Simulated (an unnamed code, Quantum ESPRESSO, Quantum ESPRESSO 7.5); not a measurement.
**STM maps of 1T-HfTe2, 1 layer**

Wanted: constant-height and constant-current maps of 1T-HfTe2, 1 layer.

Main program and level: Quantum ESPRESSO 7.5; plane-wave DFT, LDA, GBRV ultrasoft pseudopotentials (geometry and cross-check by the unnamed code with PAW datasets; geometry under PBE).

This is a report of a sequence of runs, with most program output left out.

### Step 1. The structure

The cell holds 3 atoms: 2 Te and 1 Hf. Cell: a = 3.970 Å, b = 3.970 Å, c = 19.793 Å, α = 90.0°, β = 90.0°, γ = 120.0°. It derives from HfTe2. Vacuum lies along c.

### Step 2. Relaxation with the unnamed code

A relaxation in the unnamed code fixes the structure of this slab for the runs on it.

input.yaml reads:

```yaml
crystal:
  lattice:
    - [3.97, 0.0, 0.0]
    - [-1.985, 3.438120853, 0.0]
    - [0.0, 0.0, 19.7931473299]
  atoms:
    - { symbol: Te, position: [0.6666666667, 0.3333333333, 0.4041802886] }
    - { symbol: Hf, position: [0.0, 0.0, 0.5] }
    - { symbol: Te, position: [0.3333333333, 0.6666666667, 0.5958197114] }
kpoints:
  mp_grid: { grid: [12, 12, 1] }
hamiltonian:
  xc: pbe
scf:
  occupations: { method: fermi_dirac, width: 0.05 }
  convergence: { dr2_threshold: 1.0e-08 }
relax:
  f_tol: 0.02
output:
  write_potential: true
  write_density: true
  volumetric_format: npy
```

Launch:

```bash
$ dft run input.yaml --threads 4 --pin off --max-ram 8192MiB --backend cpu --events-out ev --progress --plain --runs-dir out
```

Wall time 7.5 s (4 threads of Arm Neoverse V2, shared host); peak memory 0.84 GiB.

Step by step:

```tsv
step	energy less that of the first step (eV)	largest force component (eV/Å)
1	0.0000	0.9931
2	-0.0758	0.6695
3	-0.1233	0.0747
4	-0.1239	0.0048
```

The atoms that moved most (Å):

```tsv
atom	dx	dy	dz	length
Te1	0.000	0.000	0.122	0.122
Te3	0.000	0.000	-0.122	0.122
```

The relaxed structure:

```xyz
3
Lattice="3.9700 0.0000 0.0000 -1.9850 3.4381 0.0000 0.0000 0.0000 19.7931" Properties=species:S:1:pos:R:3
Te    1.9850    1.1460    8.1225
Hf    0.0000    0.0000    9.8966
Te    0.0000    2.2921   11.6707
```

The relaxation lowers the energy by 41 meV an atom.

Read from the output:

```
free energy             : -29683.7361 eV
energy at zero smearing : -29683.7323 eV
smearing term TS        : 0.007588 eV
Fermi energy            : 0.6289 eV
symmetry operations     : 12
```

### Step 3. SCF with pw.x

Both faces are alike, so no dipole correction is needed.

Level of this step: plane-wave DFT, LDA, GBRV ultrasoft pseudopotentials (Quantum ESPRESSO 7.5).

scf.in reads:

```
&control
  prefix = 'scf'
  outdir = './out'
  pseudo_dir = './pseudo'
  calculation = 'scf'
  tprnfor = .true.
/
&system
  ibrav = 0
  nat = 3
  ntyp = 2
  ecutwfc = 40
  ecutrho = 200
  occupations = 'smearing'
  smearing = 'gaussian'
  degauss = 0.01
/
&electrons
  conv_thr = 1e-07
  mixing_beta = 0.4
  electron_maxstep = 120
  mixing_mode = 'local-TF'
/
ATOMIC_SPECIES
  Te  127.6000  te_lda_v1.uspp.F.UPF
  Hf  178.4900  hf_lda_v1.uspp.F.UPF
CELL_PARAMETERS angstrom
  3.96999999998602 0.00000000000000 0.00000000000000
  -1.98499999999301 3.43812085301211 0.00000000000000
  0.00000000000000 0.00000000000000 19.79314732990000
ATOMIC_POSITIONS crystal
  Te  0.666666666667 0.333333333333 0.410368856655
  Hf  0.000000000000 0.000000000000 0.500000000000
  Te  0.333333333333 0.666666666667 0.589631143345
K_POINTS automatic
  12 12 1 0 0 0
```

Launch:

```bash
$ OMP_NUM_THREADS=1 mpirun -n 4 pw.x -nk 4 -in scf.in > scf.out
```

Read from the output:

* free energy: -2881.9432 eV
* energy at zero smearing: -2881.9387 eV
* Fermi energy: -0.7731 eV

Routines nest. By routine:

```tsv
routine	calls
PWSCF	1
electrons	1
c_bands	25
cegterg	125
h_psi	435
mix_rho	25
fftw	11682
vloc_psi	435
sum_band	25
ffts	2913
newd	26
calbec	580
init_run	1
add_vuspsi	435
```

### Step 4. Potential by pp.x

The electrostatic potential (plot_num = 11) is written and averaged over planes.

pot.in reads:

```
&inputpp
  prefix = 'scf'
  outdir = './out'
  filplot = 'pot.dat'
  plot_num = 11
/
```

Launch:

```bash
$ OMP_NUM_THREADS=1 mpirun -n 4 pp.x -in pot.in > pot.out
```

This step gave:

* work function of the upper face: 5.006 eV
* slope of the potential above: 6.94e-5 eV/Å
* upper vacuum line continued to the top atoms, over the Fermi level: 5.006 eV
* work function of the lower face: 5.006 eV
* slope of the potential below: -5.27e-5 eV/Å
* lower vacuum line continued to the bottom atoms, over the Fermi level: 5.006 eV

Electrostatic potential energy of an electron; zero at the Fermi level. Table of potential energy, planar mean by z:

z (Å), potential energy, planar mean (eV) and a bar from the least value:
```
      0.0        5.0 #############
      0.5        5.0 #############
      1.0        5.0 #############
      1.5        5.0 #############
      2.0        5.0 #############
      2.5        5.0 #############
      3.0        5.0 #############
      3.5        5.0 #############
      4.0        5.0 #############
      4.5        5.0 #############
      5.0        5.0 #############
      5.5        5.0 #############
      6.0        4.9 #############
      6.5        4.5 ############
      7.0        2.8 ##########
      7.5        6.2 ##############
      8.0       17.6 ##############################
      8.5       11.7 ######################
      9.0       -2.4 ###
      9.5       -4.4 
     10.0       -4.2 
     10.5       -4.1 
     11.0        2.2 #########
     11.5       16.6 #############################
     12.0       14.1 #########################
     12.5        2.5 #########
     13.0        3.8 ###########
     13.5        4.7 ############
     14.0        4.9 #############
     14.5        5.0 #############
     15.0        5.0 #############
     15.5        5.0 #############
     16.0        5.0 #############
     16.5        5.0 #############
     17.0        5.0 #############
     17.5        5.0 #############
     18.0        5.0 #############
     18.5        5.0 #############
     19.0        5.0 #############
     19.5        5.0 #############
```

The vacuum is flat to 0.1 meV/Å, so its level is well defined. Inside the slab the curve depends on the local part of the pseudopotentials; only the vacuum level has a meaning of its own.

### Step 5. Denser mesh at fixed density

An energy window needs more k-points and empty bands than the ground state, and tightly converged tails in the vacuum.

nscf.in, as its differences from the input of step 3:

```diff
@@ -1,7 +1,6 @@
 &control
-  prefix = 'scf'
+  prefix = 'nscf'
   outdir = './out'
   pseudo_dir = './pseudo'
-  calculation = 'scf'
-  tprnfor = .true.
+  calculation = 'nscf'
 /
@@ -16,5 +15,6 @@
   degauss = 0.01
+  nbnd = 19
 /
 &electrons
-  conv_thr = 1e-07
+  conv_thr = 1e-09
   mixing_beta = 0.4
@@ -22,2 +22,3 @@
   mixing_mode = 'local-TF'
+  diago_full_acc = .true.
 /
@@ -35,2 +36,2 @@
 K_POINTS automatic
-  12 12 1 0 0 0
+  18 18 1 0 0 0
```

Launch:

```bash
$ cp -r out/scf.save out/nscf.save
$ cp out/scf.xml out/nscf.xml
$ OMP_NUM_THREADS=1 mpirun -n 4 pw.x -nk 1 -in nscf.in > nscf.out
```

This step gave:

* Fermi energy: -0.7517 eV

Routines nest. By routine:

```tsv
routine	calls
PWSCF	1
electrons	1
c_bands	1
cegterg	142
h_psi	2642
vloc_psi	2642
fftw	46394
h_psi:calbec	2642
calbec	2642
add_vuspsi	2642
s_psi	2642
cdiaghg	2500
init_run	1
newd	1
```

### Step 6. Image for the window -1 to 0 eV

plot_num = 10 sums |ψ|² between emin and emax. In the Tersoff-Hamann picture the current is taken as proportional to this sum, best at low bias; filled states show at negative sample bias.

ildos0.in reads:

```
&inputpp
  prefix = 'nscf'
  outdir = './out'
  filplot = 'ildos0.dat'
  plot_num = 10
  emin = -1.7517
  emax = -0.7517
/
```

Launch:

```bash
$ OMP_NUM_THREADS=1 mpirun -n 4 pp.x -in ildos0.in > ildos0.out
```

Read from the output:

```
corrugation, -1 to 0 eV, current set at 3.5 Å                                   : 0.4922 Å
decay constant κ of the states from -1 to 0 eV (the density falls as exp(−2κz)) : 1.251 Å⁻¹
```

Window -1 to 0 eV. The planar mean of the window's density by height over the top atom:

```tsv
height over the top atom (Å)	planar mean of the window's density (e/Å³)
1.50	0.00137
1.70	8.4e-4
1.90	5.1e-4
2.10	3.0e-4
2.30	1.8e-4
2.50	1.1e-4
2.70	6.7e-5
2.90	4.0e-5
3.10	2.4e-5
3.30	1.5e-5
3.50	8.9e-6
3.70	5.4e-6
3.90	3.3e-6
4.10	2.0e-6
4.30	1.3e-6
4.50	7.8e-7
4.70	4.8e-7
4.90	2.9e-7
```

Density over a1 and a2. Window -1 to 0 eV about the Fermi level; constant height, 2.5 Å over the top atom.

Values in units of 1e-4 e/Å³, 12 rows by 16 columns, each cell a mean:
```
0.4 0.5 0.6 0.9 1.1 1.4 1.6 1.7 1.6 1.5 1.3 1.0 0.7 0.5 0.4 0.3
0.5 0.7 1.0 1.3 1.7 2.0 2.1 2.1 2.0 1.7 1.4 1.1 0.8 0.5 0.4 0.4
0.8 1.1 1.5 1.9 2.2 2.5 2.6 2.5 2.2 1.8 1.4 1.0 0.7 0.5 0.5 0.6
1.1 1.5 1.9 2.3 2.6 2.8 2.7 2.5 2.1 1.7 1.3 0.9 0.7 0.6 0.6 0.8
1.3 1.7 2.1 2.5 2.7 2.7 2.5 2.2 1.8 1.4 1.0 0.8 0.6 0.6 0.7 1.0
1.4 1.8 2.1 2.4 2.4 2.3 2.1 1.8 1.4 1.1 0.8 0.6 0.6 0.6 0.8 1.1
1.4 1.7 1.9 2.0 1.9 1.8 1.6 1.3 1.0 0.8 0.6 0.5 0.6 0.7 0.9 1.1
1.2 1.3 1.4 1.5 1.4 1.2 1.1 0.9 0.7 0.6 0.5 0.5 0.6 0.7 0.8 1.0
0.9 1.0 1.0 1.0 0.9 0.8 0.7 0.6 0.6 0.5 0.5 0.5 0.6 0.6 0.7 0.8
0.6 0.6 0.6 0.6 0.6 0.6 0.6 0.6 0.6 0.6 0.6 0.6 0.6 0.6 0.6 0.6
0.4 0.4 0.4 0.5 0.5 0.6 0.7 0.8 0.8 0.8 0.8 0.7 0.6 0.6 0.5 0.4
0.3 0.4 0.4 0.6 0.7 0.9 1.1 1.2 1.2 1.2 1.0 0.9 0.7 0.5 0.4 0.4
```
Columns: a1 from 0 to 0.972; rows upwards: a2 from 0 to 0.972.

Density over a1 and a2. Window -1 to 0 eV about the Fermi level; constant height, 3.5 Å over the top atom.

Ten even steps from '_' (0.49 × 1e-5 e/Å³) to '@' (1.56 × 1e-5 e/Å³), each cell a mean:
```
__________....::::----====++++++++++++++++++++====----::......__________
______....::::----====++++++************++++++====----::::....__________
____....::::--====++******##############****++++==----::::....__________
....::----====++****######%%%%@@%%%%####****++++==----::......__________
..::----==++++**####%%%%@@@@@@@@@@%%%%####**++++==----::................
::----==++****##%%%%@@@@@@@@@@@@@@@@%%##****++++==----::..............::
--====++**####%%%%@@@@@@@@@@@@@@@@%%####****++====--::::............::::
====++++**##%%%%@@@@@@@@@@@@@@@@%%%%####**++====----::::::....::::::::--
====++**##%%@@%%@@@@@@@@@@@@@@@@%%##**++++==------::::::......::::::----
==++++**##%%%%%%@@@@@@@@@@%%%%%%##**++++====--::::::....::....::::::--==
++++****######%%%%%%%%%%######****++++==----::::::............::::----==
==++++****##############****++++======------::::::::....::::::::------==
====++++****************++++======------::::::..............::::------==
========++++++++++++++======------::::::::....::............::::::::----
------==============----------::::::..::................::....::::::----
----------------------::::::::::::......::....................::::::::::
::::::::::::::::::::::::::::..::::................::....::....::::::::::
........................::....::......::::::::::::......................
________________........::::..::::::::::::::::::::::::::..::........____
________________........::::::::::::--------::::::::::::::........______
________________......::::------------==----------::::::......__________
____________......::::----==--==============--==------::......__________
```
Columns: a1 from 0 to 0.972; rows upwards: a2 from 0 to 0.972.

Tip height over the top atom over a1 and a2. Window -1 to 0 eV about the Fermi level; constant current, set by the mean density at 3.5 Å.

Ten even steps from '0' (3.22 Å) to '9' (3.71 Å), each cell a mean:
```
000122344556667777777766554433210000
011233455666778887887766655433211000
122345566777888888887776655433221001
233456677788899898888777655433221112
344566778889999999888777655433222223
455677788999999999888776654433222233
566678899999999999988766554433233344
667788899999999998887766544333333445
677888899999999988887665544333334455
677888899999998887776655433333334556
777888898899888877765544433333344556
677788888888887766655443333333344556
677777777777777665554333232233344556
666677777666665554443332232233344555
555666666555555444333222232233334455
444555555444444333332322233333334444
443344444433333333333333233333333333
333333333333333333333333333333333233
221122222222333334444444433333222222
100011112223344444455544444333222111
000000122334445555565555544433221000
000011233445566666766665554433221000
```
Columns: a1 from 0 to 0.972; rows upwards: a2 from 0 to 0.972.

Density of the states in the window in the ca plane at fractional y = 0.000, with atoms of Hf within 0.2 Å of it.

Values in units of 1e-2 Å⁻³, 6 rows by 16 columns, each cell a mean:
```
0.0 0.0 0.0 0.0 0.0 0.0 0.1 0.6 1.6 1.6 0.8 0.2 0.0 0.0 0.0 0.0
0.0 0.0 0.0 0.0 0.0 0.1 0.4 1.2 1.0 0.9 1.3 0.6 0.1 0.0 0.0 0.0
0.0 0.0 0.0 0.0 0.0 0.1 0.8 1.7 0.8 0.6 1.7 1.0 0.1 0.0 0.0 0.0
0.0 0.0 0.0 0.0 0.0 0.1 0.7 1.6 0.8 0.6 1.6 0.9 0.1 0.0 0.0 0.0
0.0 0.0 0.0 0.0 0.0 0.0 0.3 1.0 1.3 1.2 1.1 0.4 0.1 0.0 0.0 0.0
0.0 0.0 0.0 0.0 0.0 0.0 0.1 0.5 1.4 1.4 0.7 0.1 0.0 0.0 0.0 0.0
```
Columns run along c (16.0 Å, from fractional 0.05 to 0.86 of the cell), rows up along a (4.0 Å). Atoms in or near the plane, at fractional coordinates: Hf at (0.50, 0.00).

Shared out to the nearest atoms, the density of the states in the window has 73 % on Te; its largest share on one atom is 37 % (Te1), and it takes 3 of the 3 atoms to pass 80 %.

(Continued in part 2 of 3.)

[Logs are printed without paths, hosts, clocks, repeated set-up lines and the standing remarks that a program may print on its own settings, such as how far it seeks lower states.]

[Hosts, paths, dates, database ids (printed as entryN), source tags and the programs' standing remarks are cut or masked in the printed files.]

[Maps of the electrostatic potential energy from the unnamed code leave out the sawtooth potential of an applied field or a dipole correction, so their vacuum need not be flat; planar profiles and work functions include it.]
